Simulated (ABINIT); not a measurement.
Entries from a set of simulations; values are calculated unless marked as measured.

**MgGeSe3 (Pm-3m): zone-centre phonons**

The structure is cubic, space group Pm-3m (No. 221). Conventional cell: a = 4.898 Å, b = 4.898 Å, c = 4.898 Å, α = 90.00°, β = 90.00°, γ = 90.00°. Mg has 12 Se at 3.46 Å nearest. Ge has 6 Se at 2.45 Å nearest. Nearest to Se lie 2 Ge at 2.45 Å. Farther neighbours and most contacts between anions are not listed.

```
method                                                                 : DFT LDA, scalar-relativistic, plane waves, HGH norm-conserving pseudopotentials
program                                                                : ABINIT 10.8.3
settings of one run                                                    : cutoff 30 Ha, 6×6×6 k-mesh, nonlocal form Legendre, fermi-dirac occupations, smearing width 0.01 Ha, q point (0, 0, 0), tolvrs 1.00e-10
notes                                                                  : The structure was built from a prototype and need not be the compound’s stable phase. The program’s warnings: Pseudopotential file pspxc: 1, not equal TO input ixc: 7 
. The HGH files keep few electrons and have no core correction, which is cheap but rough for Ge and Mg. In a metal the frequencies hang on the k mesh and the smearing, most of all near Kohn anomalies.
space group after relaxation                                           : Pm-3m
volume per atom                                                        : 23.5 Å³
highest optical zone-centre mode (no LO-TO term)                       : 216.5 cm⁻¹
lowest optical zone-centre mode                                        : -149.2 cm⁻¹
imaginary optical modes at the zone centre (no q mesh in this session) : yes
```

At the LDA level the optical modes of MgGeSe3 (Pm-3m) at the zone centre run from 149i to 217 cm⁻¹, so the structure is a saddle point, with 9 modes beyond 10i cm⁻¹ there. These are harmonic frequencies: anharmonic shifts and widths and the lattice's thermal expansion are left out.

Measured cost of this study's runs, whether or not they are used above (ABINIT, LDA, MgGeSe3, 5 atoms), on shared hosts:

| run | k-mesh | cutoff | hardware | runs | wall time |
| --- | --- | --- | --- | --- | --- |
| single point | 4×4×4 | 30 Ha | 4 MPI ranks of Arm Neoverse V2 | 1 | 8.4 s |
| relax cell and atoms | 4×4×4 | 31 Ha | 4 MPI ranks of Arm Neoverse V2 | 1 | 42 s |
| relax cell and atoms | 6×6×6 | 38 Ha | 4 MPI ranks of Arm Neoverse V2 | 1 | 2 min |
| single point | 6×6×6 | 30 Ha | 4 MPI ranks of Arm Neoverse V2 | 1 | 18 s |
| zone-centre linear response | 6×6×6 | 30 Ha | 4 MPI ranks of Arm Neoverse V2 | 1 | 2.7 min |
| zone-centre analysis | 6×6×6 | 30 Ha | 1 thread of Arm Neoverse V2 | 2 | 0.51 to 0.52 s each |

Each time is that of one step. Some steps read the files of earlier runs, which need not all be listed here.

[Host names and launcher messages were left out of these logs when they were recorded.]

[Logs are printed without paths, hosts, clocks, repeated set-up lines and the standing remarks that a program may print on its own settings, such as how far it seeks lower states.]

[Hosts, paths, dates, database ids (printed as entryN), source tags and the programs' standing remarks are cut or masked in the printed files.]
